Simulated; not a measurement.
# Simulated STM of Rh(100)-(3x1)-Bi surface alloy, part 3 of 3

Aim: Tersoff-Hamann images and vacuum spectra of Rh(100)-(3x1)-Bi surface alloy.

Plane-wave DFT, PBE, built-in PAW (the session's first sound run).

So far, work function, upper face (eV): step 2 (relaxing the slab) 4.23.

**3. Images and spectra (continued)**

Level of this step: plane-wave DFT, PBE, built-in PAW; Tersoff-Hamann images.

Band density in the ca plane at fractional y = 0.000, with atoms of Rh and Bi within 0.2 Å of it.

Ten steps, logarithmic in the rise over the least value, from '0' (0.0 Å⁻³) to '9' (1.6 Å⁻³), each cell a mean:
```
00111111367876310136888753210000000000000000
01122221245653211113566542100000000000000000
01123321123431112111244322100000000000000000
01123321112221112211122221100000000000000000
01122221124532112211112221100000000000000000
00122221246754211111111111110000000000000000
00111111478886310001111211110000000000000000
00111111478886310001111211210000000000000000
00112221246764211111111111110000000000000000
01122221124542112211112221100000000000000000
01123321112221112211122221100000000000000000
01123321123321112111234322100000000000000000
01122221235653111113566542100000000000000000
00112211367876310136888753210000000000000000
00111111478987410137999864210000000000000000
00112211367765311125787763210000000000000000
00122221235643211113565543100000000000000000
01123221112321112211233332100000000000000000
01123321112321112211233332100000000000000000
01122221234542212113465542100000000000000000
00112211356765311125787753210000000000000000
00111111478887410137999864210000000000000000
```
Columns run along c (16.0 Å, from fractional 0.28 to 0.97 of the cell), rows up along a (8.1 Å). Atoms in or near the plane, at fractional coordinates: Rh at (0.45, 0.00), Rh at (0.45, 0.33), Rh at (0.45, 0.67), Rh at (0.61, 0.00), Rh at (0.61, 0.33), Bi at (0.64, 0.67).

By hand: a state at energy E under a flat barrier decays with κ = 0.512 √(barrier in eV) Å⁻¹. For the window at +0.05 V the mean barrier is 4.25 − (+0.03) = 4.22 eV, so κ = 1.05 Å⁻¹ for states at the zone centre; the fit gives 1.18 Å⁻¹. It is larger, as for states with momentum along the surface, which decay faster.

Over the biases and setpoints the corrugation runs from 0.22 to 0.64 Å.

**4. A changed input**

A run with a changed input: it repeats the earlier run that gave the images with kpoints.mp_grid.grid from [8, 22, 1] to [2, 6, 1]; its output block differs too.

input.yaml reads:

```yaml
crystal:
  lattice:
    - [8.0610173055, 0.0, 0.0]
    - [0.0, 2.6870057685, 0.0]
    - [0.0, 0.0, 23.096]
  atoms:
    - { symbol: Rh, position: [0.1666666667, 0.5, 0.3680290959] }
    - { symbol: Rh, position: [0.5000000017, 0.5, 0.3680290959] }
    - { symbol: Rh, position: [0.8333333317, 0.5, 0.3680290959] }
    - { symbol: Rh, position: [1.7e-09, 0.0, 0.4502944233] }
    - { symbol: Rh, position: [0.3333333317, 0.0, 0.4502944233] }
    - { symbol: Rh, position: [0.6666666667, 0.0, 0.4502944233] }
    - { symbol: Rh, position: [0.1666666667, 0.5, 0.5328400981] }
    - { symbol: Rh, position: [0.5026709291, 0.5, 0.5337337742] }
    - { symbol: Rh, position: [0.8306624042, 0.5, 0.5337337742] }
    - { symbol: Rh, position: [0.0044391037, 0.0, 0.6144570299] }
    - { symbol: Rh, position: [0.3288942296, 0.0, 0.6144570299] }
    - { symbol: Bi, position: [0.6666666667, 0.0, 0.63914432] }
kpoints:
  mp_grid: { grid: [2, 6, 1] }
hamiltonian:
  xc: pbe
scf:
  occupations: { method: fermi_dirac, width: 0.05 }
  convergence: { dr2_threshold: 1.0e-09 }
  n_extra_bands: 25
efield:
  axis: 3
  dipole_correction: true
  ramp_position: 0.97
  ramp_width: 0.06
output:
  band_densities: [{ e_range: [-0.4, 0] }, { e_range: [0, 0.4] }]
  write_potential: true
  write_density: true
  volumetric_format: npy
```

Started as:

```console
$ dft run input.yaml --threads 4 --pin off --max-ram 6144MiB --backend cpu --events-out ev --progress --plain --runs-dir out
```

Numbers of over 12 decimals in the logs are rounded to 6 here.

The log of the run:

```text
[...]
Crystal: 12 atoms, lattice volume = 500.259 Å³
Basis set: ecut = 420 eV, 9855 PW (Γ)
Bands: 126, of which v1, the nominal top of the filled ones, is band 101 counted from 1 (100 counted from 0)
Symmetry: 4 space group operations
[...]
k-points: 8 of 12
[...]
SCF iter   1: F=—  HF=-82822.222696 eV  |F-HF|=—  |Δ(HF+E_count)|=         —  Δρ=1.57e-2  dr2=1.57e1  ethr=1.77e-3  p=0.142 e·Å  D=5.14e-2 V/Å  ΔV_dip=-1.19 eV  dr2_dipole=5.70e0  V_vac-E_F(+/−)=3.67/4.86 eV  ⟨swp⟩=8.1  Hψ=4558  notcnv=0  defer=39
[...]
SCF iter  13: F=-82822.007457 eV  HF=-82822.007457 eV  |F-HF|=1.89e-10  |Δ(HF+E_count)|=   1.40e-9  Δρ=1.78e-7  dr2=3.05e-10  ethr=1.00e-12  p=0.097 e·Å  D=3.49e-2 V/Å  ΔV_dip=-0.81 eV  dr2_dipole=6.13e-12  V_vac-E_F(+/−)=4.22/5.03 eV  ⟨swp⟩=16.9  Hψ=3742  notcnv=0
SCF 1 converged in 13 iterations: F = -82822.007457 eV  dr2 = 3.05e-10
[...]
SCF converged after 13 iterations
Free energy (F): -82822.007457 eV
[...]
Internal energy: -82821.807008 eV  (E = F + TS)
E sigma→0 (E₀):  -82821.907232 eV
Entropy (-TS):   -0.200449 eV (-16.704 meV/atom)
Fermi energy:    4.524754 eV
Dipole field:    D = 0.034925 V/Å  (p = 0.096554 e·Å, saw-weighted, corrected)
Work function:   Φ+ = 4.2242 eV   Φ− = 5.0308 eV
[...]
--- Band table (eV; the first three rows and the last of 8) ---
  k-point 0: bands = [... 97 lower, 4.0154, 4.1897, 4.2439, 4.4496, 4.4746, 4.6080, 4.6394, 4.6792, ... 21 higher]
  k-point 1: bands = [... 97 lower, 3.8484, 4.0090, 4.1841, 4.1942, 4.2731, 4.5281, 4.5337, 4.6036, ... 21 higher]
  k-point 2: bands = [... 97 lower, 4.2907, 4.3231, 4.3910, 4.4408, 4.5215, 4.6169, 4.6295, 4.6687, ... 21 higher]
  k-point 7: bands = [... 97 lower, 4.7060, 4.7730, 4.7922, 4.9560, 5.1243, 5.3670, 5.5590, 5.6852, ... 21 higher]
--- Band densities, each state counted as filled ---
  window                                       electrons  max residual (eV)  cut levels
  e_range: [-0.4, 0]                            6.666667             3.3e-6           0
  e_range: [0, 0.4]                             8.666667             6.4e-5           0
```

Elapsed: 17 s, on 4 threads of Intel Xeon Platinum 8223CL at 3.00GHz (Skylake/Cascade Lake), shared host; peak memory 1.7 GiB.

```csv
quantity,this run,earlier run,difference
"work function, upper face (eV)",4.224,4.248,-0.024
"work function, lower face (eV)",5.031,5.051,-0.020
dipole along the normal (e·Å),0.09655,0.09610,4.6e-4
decay constant at -0.4 V (Å⁻¹),1.149,1.152,-0.0030
"corrugation at -0.4 V, setpoint from 3.5 Å (Å)",0.2294,0.4053,-0.18
decay constant at +0.4 V (Å⁻¹),1.166,1.121,0.045
"corrugation at +0.4 V, setpoint from 3.5 Å (Å)",1.194,0.3605,0.83
```

What moves beyond 0.01 in its unit (for the dipole 0.5 % and 5e-5 e·Å, for corrugations under 0.1 Å a tenth of their size): corrugation at +0.4 V, setpoint from 3.5 Å (+0.833 Å), corrugation at -0.4 V, setpoint from 3.5 Å (-0.176 Å), decay constant at +0.4 V (+0.045 Å⁻¹), work function, upper face (-0.0243 eV) and work function, lower face (-0.0204 eV).

The change shows in the results, which are not taken further.

**5. The same run with other settings**

An input spoilt on purpose, to show how the run answers: it repeats the earlier run that gave the images with efield.axis from 3 to 0, and scf.max_iter set to 80; its output block differs too.

Changes to input.yaml since step 4:

```diff
@@ -19,3 +19,3 @@
 kpoints:
-  mp_grid: { grid: [2, 6, 1] }
+  mp_grid: { grid: [8, 22, 1] }
 hamiltonian:
@@ -26,4 +26,5 @@
   n_extra_bands: 25
+  max_iter: 80
 efield:
-  axis: 3
+  axis: 0
   dipole_correction: true
```

The log of the run:

```text
Error: invalid value for `efield.axis`: must be in [1, 3]; got 0
```

It took 0.03 s on 4 threads; peak memory 0.039 GiB.

The program refused the input before any cycle.

The program's message: “Error: invalid value for `efield.axis`: must be in [1, 3]; got 0”

The fault put into the input: an axis of 0, outside the range 1 to 3.

**6. What came out**

| Quantity | Value |
| --- | --- |
| work function | 4.25 eV |
| filled states, sample bias -0.05 V, setpoint the mean density at 3.5 Å | corrugation 0.52 Å, highest over Bi |
| filled states, sample bias -0.4 V, setpoint the mean density at 3.5 Å | corrugation 0.41 Å, highest over Bi |
| filled states, sample bias -1.2 V, setpoint the mean density at 3.5 Å | corrugation 0.22 Å, highest over Bi |
| empty states, sample bias +0.05 V, setpoint the mean density at 3.5 Å | corrugation 0.57 Å, highest over Bi |
| empty states, sample bias +0.4 V, setpoint the mean density at 3.5 Å | corrugation 0.36 Å, highest over Bi |
| empty states, sample bias +1.2 V, setpoint the mean density at 3.5 Å | corrugation 0.64 Å, highest over Bi |

The bright spots lie over Bi in the filled states and over Bi in the empty states, with corrugations from 0.22 to 0.64 Å. Between 3 and 5 Å the density falls as exp(−2κz) with κ from 1.02 to 1.18 Å⁻¹, so the current drops by a factor of 7.7 to 10 per ångström. Windows of 0.1 eV or less hold few states of the mesh, so their images are sensitive to sampling. The Tersoff-Hamann model takes an s-wave tip and leaves out forces between tip and sample. The in-plane cell was held at the value typed in, not relaxed. Spin-orbit coupling is left out, which matters for the bands of elements this heavy.

[Logs are printed without paths, hosts, clocks, repeated set-up lines and the standing remarks that a program may print on its own settings, such as how far it seeks lower states.]

[Hosts, paths, dates, database ids (printed as entryN), source tags and the programs' standing remarks are cut or masked in the printed files.]
